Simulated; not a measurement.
Records of electronic-structure calculations.

```json
{"subject": "Simulated STM of Au(110)-(2x1)-C, longbridge site", "lattice_ang": [[4.08, 0.0, 0.0], [0.0, 5.77, 0.0], [0.0, 0.0, 23.4859]], "atoms": [["Au", 0.0, 0.0, 0.3619], ["Au", 0.0, 0.5, 0.3619], ["Au", 0.5, 0.25, 0.4233], ["Au", 0.5, 0.75, 0.4233], ["Au", 0.0, 0.0, 0.4887], ["Au", 0.0, 0.5, 0.4858], ["Au", 0.5, 0.2507, 0.5529], ["Au", 0.5, 0.7493, 0.5529], ["Au", 0.0, 0.0, 0.6288], ["Au", 0.0, 0.5, 0.6099], ["C", 0.5, 0.0, 0.6234]], "method": "plane-wave DFT, PBE-D3(BJ), built-in PAW; Tersoff-Hamann images (and 1 further level or step)", "program": "unnamed code", "settings_of_one_run": "cutoff 420 eV, 14×10×1 k-mesh, Fermi-Dirac occupations, smearing width 0.05 eV, surface Au(110)-(2x1)-C, longbridge site, biases (-0.05, -0.4, -1.2, 0.05, 0.4, 1.2) V, heights (3.5) Å, PAW set soft 2", "cost": "4 runs, 7.9 min in all on 4 threads of Arm Neoverse V1, shared host (the runs of this entry)", "notes": "The program’s warnings: xc potential rough in thin density. Windows of 0.1 eV or less hold few states of the mesh, so their images are sensitive to sampling. The in-plane cell was held at the value typed in, not relaxed. Spin-orbit coupling is left out, which matters for the bands of elements this heavy.", "results": {"work_function": "5.35 eV", "filled_states_sample_bias_minus_0p05_v_setpoint_the_mean_density_at_3p5_a": "corrugation 0.63 Å, highest over Au", "filled_states_sample_bias_minus_0p4_v_setpoint_the_mean_density_at_3p5_a": "corrugation 0.78 Å, highest over Au", "filled_states_sample_bias_minus_1p2_v_setpoint_the_mean_density_at_3p5_a": "corrugation 0.81 Å, highest over Au", "empty_states_sample_bias_plus_0p05_v_setpoint_the_mean_density_at_3p5_a": "corrugation 0.56 Å, highest over Au", "empty_states_sample_bias_plus_0p4_v_setpoint_the_mean_density_at_3p5_a": "corrugation 0.83 Å, highest over Au", "empty_states_sample_bias_plus_1p2_v_setpoint_the_mean_density_at_3p5_a": "corrugation 0.58 Å, highest over Au"}}
```

[Logs are printed without paths, hosts, clocks, repeated set-up lines and the standing remarks that a program may print on its own settings, such as how far it seeks lower states.]

[Hosts, paths, dates, database ids (printed as entryN), source tags and the programs' standing remarks are cut or masked in the printed files.]
